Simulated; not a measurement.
# Antifluorite-type Li2O, size series (96 atoms): a short ab initio trajectory

Wanted: a short trajectory of antifluorite-type Li2O, size series (96 atoms) with its pair distributions.

Method: Kohn-Sham DFT, PBE, PAW (set soft_2), plane waves.

### Step 1. The starting structure

The cell holds 96 atoms: 32 O and 64 Li. Cell: a = 9.220 Å, b = 9.220 Å, c = 9.220 Å, α = 90.0°, β = 90.0°, γ = 90.0°. It derives from Li2O (fluorite-type), repeated 2×2×2. Antifluorite-type Li2O (a = 4.61 Å), 2 x 2 x 2 conventional cells; every coordinate displaced by a Gaussian of 0.03 Å.

What the set-up can't give: The Brillouin zone is sampled at Γ only, in a cell whose shortest periodic width is 9 Å.

### Step 2. Dynamics at 600 K

A Nosé–Hoover thermostat steers the temperature while disturbing the dynamics little. The time step is 1.0 fs.

File input.yaml:

```yaml
crystal:
  lattice:
    - [9.22, 0.0, 0.0]
    - [0.0, 9.22, 0.0]
    - [0.0, 0.0, 9.22]
  atoms:
    - { symbol: O, position: [0.99673, 0.00358, 0.00283] }
    - { symbol: Li, position: [0.12332, 0.12752, 0.13041] }
    - { symbol: Li, position: [0.37912, 0.37608, 0.37422] }
    - { symbol: O, position: [0.00208, 0.24535, 0.24943] }
    [... 86 atom lines left out ...]
    - { symbol: O, position: [0.74778, 0.49458, 0.75106] }
    - { symbol: Li, position: [0.87251, 0.629, 0.87] }
    - { symbol: Li, position: [0.62723, 0.87151, 0.62429] }
    - { symbol: O, position: [0.74986, 0.74928, 0.49522] }
    - { symbol: Li, position: [0.87587, 0.8762, 0.62252] }
    - { symbol: Li, position: [0.6256, 0.62661, 0.87265] }
kpoints:
  mp_grid: { grid: [1, 1, 1] }
hamiltonian:
  xc: pbe
scf:
  occupations: { method: fixed }
output:
  forces: true
md:
  timestep: 1.0
  n_steps: 400
  ensemble: nvt_nose_hoover
  temperature: 600
  initial_velocities: maxwell_boltzmann
  seed: 1655
```

Started as:

```
dft run input.yaml --threads 4 --pin off --max-ram 8192MiB --backend cpu --events-out ev --progress --plain --runs-dir out
```

It took 17 min on 4 threads of Arm Neoverse V2, shared host; peak memory 0.93 GiB.

The program notes that it switched symmetry off.

The trajectory, sampled:

```csv
time (fs),T (K),potential (meV/atom),conserved (meV/atom)
0.0,600,0.0,0.00
27.0,321,36.5,0.05
53.0,341,37.9,0.07
80.0,401,34.8,0.07
107.0,389,39.9,0.08
133.0,330,51.4,0.10
160.0,426,43.9,0.09
187.0,479,42.5,0.08
213.0,365,62.1,0.12
240.0,518,48.5,0.11
267.0,470,60.2,0.11
293.0,567,53.1,0.10
320.0,549,61.0,0.12
347.0,567,63.9,0.12
373.0,649,58.3,0.12
400.0,590,70.3,0.13
```

Mean square displacement from the first frame to the last: O 0.026 Å², Li 0.053 Å².

Table of mean square displacement by time lag:

| time lag (fs) | Li (Å²) | O (Å²) |
| --- | --- | --- |
| 1.0 | 1.7e-4 | 6.9e-5 |
| 9.0 | 0.0126 | 0.00532 |
| 17.0 | 0.0387 | 0.0171 |
| 25.0 | 0.0661 | 0.0316 |
| 34.0 | 0.0855 | 0.0459 |
| 42.0 | 0.0890 | 0.0534 |
| 50.0 | 0.0840 | 0.0547 |
| 59.0 | 0.0771 | 0.0499 |
| 67.0 | 0.0752 | 0.0425 |
| 75.0 | 0.0778 | 0.0350 |
| 83.0 | 0.0822 | 0.0296 |
| 92.0 | 0.0854 | 0.0276 |
| 100.0 | 0.0848 | 0.0290 |
| 108.0 | 0.0810 | 0.0323 |
| 117.0 | 0.0740 | 0.0358 |
| 125.0 | 0.0661 | 0.0371 |
| 133.0 | 0.0576 | 0.0362 |
| 141.0 | 0.0500 | 0.0335 |
| 150.0 | 0.0446 | 0.0300 |
| 158.0 | 0.0444 | 0.0280 |
| 166.0 | 0.0491 | 0.0280 |
| 175.0 | 0.0596 | 0.0303 |
| 183.0 | 0.0705 | 0.0339 |
| 191.0 | 0.0792 | 0.0376 |
| 200.0 | 0.0829 | 0.0405 |

Over the second half of 400 fs the temperature averages 527 K, rising from about 467 to 581 K (means over the first and last quarter of that half). The conserved energy stays within 0.15 meV/atom. From first frame to last Li has the largest mean square displacement, 0.053 Å² at the end; the farthest move is 0.45 Å. The count of bonds goes from 256 in the first frame to 255 in the last, by one set of cutoffs: 1 pairs passed out of them and 0 came within. The run spans 0.40 ps, too short for its means to be equilibrium values.

### Step 3. Local order late in the run

The g(r) is a mean over the second half; what follows it is taken at the last frame.

Density 2.03 g/cm³, 8.164 Å³ an atom.

Mean of 14 frames. Pair distribution functions g(r), in bins of 0.1 Å:

```
r (Å)  total  Li-Li  Li-O   O-O
 1.55   0.00   0.00  0.00  0.00
 1.65   0.02   0.00  0.05  0.00
 1.75   0.43   0.00  0.96  0.00
 1.85   1.82   0.01  4.09  0.00
 1.95   2.74   0.04  6.13  0.00
 2.05   2.35   0.50  4.79  0.00
 2.15   1.85   1.73  2.43  0.00
 2.25   1.78   3.13  0.87  0.00
 2.35   1.55   3.26  0.24  0.00
 2.45   0.74   1.61  0.06  0.00
 2.55   0.27   0.58  0.02  0.00
 2.65   0.06   0.14  0.00  0.00
 2.75   0.01   0.03  0.00  0.00
 2.85   0.06   0.14  0.00  0.00
 2.95   0.23   0.49  0.00  0.15
 3.05   0.78   1.39  0.00  1.50
 3.15   1.53   2.13  0.00  5.25
 3.25   2.02   2.64  0.00  7.66
 3.35   1.58   2.19  0.05  5.32
 3.45   0.87   1.32  0.18  1.80
 3.55   0.58   0.53  0.72  0.29
 3.65   1.16   0.31  2.29  0.07
 3.75   1.96   0.43  3.99  0.01
 3.85   2.32   0.89  4.34  0.00
 3.95   1.81   1.16  2.92  0.00
 4.05   1.03   1.15  1.18  0.00
 4.15   0.46   0.70  0.33  0.00
 4.25   0.17   0.34  0.04  0.01
 4.35   0.12   0.23  0.00  0.12
 4.45   0.29   0.47  0.00  0.70
 4.55   0.52   0.72  0.01  1.71
 4.65   0.60   0.76  0.11  1.91
 4.75   0.58   0.62  0.47  0.84
 4.85   0.88   0.61  1.33  0.18
 4.95   1.50   1.07  2.29  0.03
 5.05   1.86   1.74  2.44  0.00
 5.15   1.67   2.10  1.66  0.00
 5.25   1.14   1.87  0.69  0.04
 5.35   0.75   1.40  0.22  0.33
 5.45   0.79   1.34  0.06  1.47
 5.55   1.14   1.66  0.03  3.49
 5.65   1.35   1.74  0.16  4.53
 5.75   1.31   1.44  0.66  3.36
 5.85   1.17   0.79  1.53  1.21
```

Bonds by pair of elements; cutoffs follow the first minimum of g(r), held within bounds set by covalent radii, and pairs that aren't listed don't count as bonded:

| pair A-B | cutoff (Å) | bonds | mean length (Å) | spread (Å) | shortest (Å) | B about A | A about B |
| --- | --- | --- | --- | --- | --- | --- | --- |
| Li-O | 2.58 | 255 | 2.00 | 0.135 | 1.73 | 3.98 | 7.97 |

How many atoms have how many bonded neighbours:

| element | mean | 3 | 4 | 7 | 8 |
| --- | --- | --- | --- | --- | --- |
| Li | 3.98 | 1 | 63 | 0 | 0 |
| O | 7.97 | 0 | 0 | 1 | 31 |

Bond angles (no mean is given where the spread exceeds 20°):

| angle | count | mean (°) | spread (°) |
| --- | --- | --- | --- |
| Li-O-Li | 889 | - | - |
| O-Li-O | 381 | 109 | 6.4 |

Bond length by coordination (bonds to H left out):

| element | coordination | atoms | mean bond length (Å) |
| --- | --- | --- | --- |
| Li | 3 | 1 | 1.98 |
| Li | 4 | 63 | 2.00 |
| O | 7 | 1 | 1.95 |
| O | 8 | 31 | 2.01 |

For some of the pairs, g(r) has its first main peak near 2.32 Å (Li-Li), 1.97 Å (Li-O) and 3.23 Å (O-O). By these cutoffs 98 % of Li atoms have 4 and 97 % of O atoms have 8 bonded neighbours.

### Step 4. Single point at the last frame

The last frame is solved again with fuller output, to read the electronic structure of a thermally displaced geometry.

File input.yaml:

```yaml
crystal:
  lattice:
    - [9.22, 0.0, 0.0]
    - [0.0, 9.22, 0.0]
    - [0.0, 0.0, 9.22]
  atoms:
    - { symbol: O, position: [0.00307, 0.01064, 0.00156] }
    - { symbol: Li, position: [0.10502, 0.12664, 0.115] }
    - { symbol: Li, position: [0.35665, 0.39521, 0.37103] }
    - { symbol: O, position: [0.98656, 0.25303, 0.24735] }
    [... 86 atom lines left out ...]
    - { symbol: O, position: [0.75764, 0.48191, 0.75431] }
    - { symbol: Li, position: [0.86723, 0.59106, 0.88479] }
    - { symbol: Li, position: [0.64177, 0.88996, 0.61962] }
    - { symbol: O, position: [0.75645, 0.75029, 0.5055] }
    - { symbol: Li, position: [0.88804, 0.89454, 0.61365] }
    - { symbol: Li, position: [0.61824, 0.60977, 0.85294] }
kpoints:
  mp_grid: { grid: [1, 1, 1] }
hamiltonian:
  xc: pbe
scf:
  occupations: { method: fixed }
output:
  forces: true
  stress: true
  populations: intrinsic
  dos:
    method: { smearing: { sigma: 0.15 } }
    de: 0.1
    projected: { site_lists: { Li: [Li], O: [O] } }
  eigenvalues: true
  write_density: true
  write_potential: true
  volumetric_format: npy
  elf: true
```

Elapsed: 9.1 s, on 4 threads; peak memory 0.93 GiB; 34 s of CPU time.

Numbers from this run:

```
free energy                                      : -31347.7107 eV
free energy per atom                             : -326.5387 eV/atom
SCF cycles                                       : 7
pressure                                         : 3.92 GPa
r.m.s. force component                           : 0.6196 eV/Å
longest force                                    : 2.134 eV/Å
Fermi energy                                     : 3.156 eV
gap (highest filled to lowest empty level) : 4.691 eV
```

Neighbours are counted within 2.58 Å (Li-O), the cutoffs taken from the dynamics.

Length of the force by element and coordination:

```csv
element,coordination,atoms,mean length of the force (eV/Å),spread,least,most
Li,all,64,0.942,0.410,0.164,2.13
Li,3,1,0.906,0,0.906,0.906
Li,4,63,0.943,0.413,0.164,2.13
O,all,32,1.07,0.434,0.289,2.05
O,7,1,0.767,0,0.767,0.767
O,8,31,1.08,0.437,0.289,2.05
```

Intrinsic-atomic-orbital charges by element and coordination:

```
element  coordination  atoms  mean charge (e)  spread  least   most
     Li           all     64            0.725  0.0042  0.715  0.734
     Li             3      1            0.715       0  0.715  0.715
     Li             4     63            0.725   0.004  0.716  0.734
      O           all     32            -1.45  0.0091  -1.47  -1.42
      O             7      1            -1.45       0  -1.45  -1.45
      O             8     31            -1.45  0.0093  -1.47  -1.42
```

States in the cell by windows of 1 eV, zero at the Fermi level; the larger projections on atomic orbitals stand beside the total:

```
from (eV)  to (eV)  total   O p  Li s   O s
      -18      -17    0.0   0.0   0.0   0.0
      -17      -16    0.9   0.0   0.1   0.7
      -16      -15   56.5   0.0   6.3  49.9
      -15      -14    6.7   0.0   0.5   6.1
      -14       -4    0.0   0.0   0.0   0.0
       -4       -3    3.0   2.3   0.6   0.0
       -3       -2   36.6  30.1   4.7   0.3
       -2       -1   83.4  75.4   5.8   0.3
       -1        0   66.4  63.7   0.9   0.1
        0        1    2.7   2.6   0.0   0.0
        1        4    0.0   0.0   0.0   0.0
        4        5    7.0   0.2   2.1   0.5
```

With fixed occupations the program's Fermi level is the highest filled level; weight inside the gap is the broadening of levels at its edges.

The stored curve holds about 256 of the 384 electrons; the rest, give or take the few that broadening carries across the Fermi level, lie in deeper levels below its range.

The levels nearest the highest filled one (over half full), pooled over k-points and spins:

```
level less the highest filled one (eV)  occupation
                                -0.342           2
                                -0.288           2
                                -0.271           2
                                -0.112           2
                               -0.0717           2
                                     0           2
                                  4.69           0
                                  4.71           0
                                  4.75           0
                                  4.94           0
                                  5.64           0
                                  5.75           0
```

Mean intrinsic-atomic-orbital charges: Li +0.72, O -1.45 e.

1 further run on a deliberately doubtful input is not shown.

### Step 5. What came out

| Property | Result |
| --- | --- |
| mean temperature, second half | 527.4 K |
| temperature swing, second half | 61.28 K |
| slope of the conserved energy against time, by least squares | 0.1877 meV/atom/ps |
| free energy per atom | -326.5387 eV/atom |
| density | 2.026 g/cm³ |
| pressure | 3.92 GPa |
| r.m.s. force component | 0.6196 eV/Å |
| gap (highest filled to lowest empty level) | 4.691 eV |
| wall time of the 3 DFT runs, those left out included | 18 min |

What this shows: Over the second half of 400 fs the temperature averages 527 K, rising from about 467 to 581 K (means over the first and last quarter of that half). The conserved energy stays within 0.15 meV/atom. The count of bonds goes from 256 in the first frame to 255 in the last, by one set of cutoffs: 1 pairs passed out of them and 0 came within. The run spans 0.40 ps, too short for its means to be equilibrium values. Counting bonds as in the table, 98 % of Li atoms have 4 and 97 % of O atoms have 8 bonded neighbours. Between filled and empty levels lie 4.69 eV at Γ alone; the mesh holds the band edges only if they fold onto it, so the gap at this level can be narrower or closed, while semilocal functionals tend to narrow gaps against experiment.

**Limits.** The pressure of 3.9 GPa is that of one thermal frame at a volume set beforehand, without the kinetic term.

[Logs are printed without paths, hosts, clocks, repeated set-up lines and the standing remarks that a program may print on its own settings, such as how far it seeks lower states.]

[Hosts, paths, dates, database ids (printed as entryN), source tags and the programs' standing remarks are cut or masked in the printed files.]
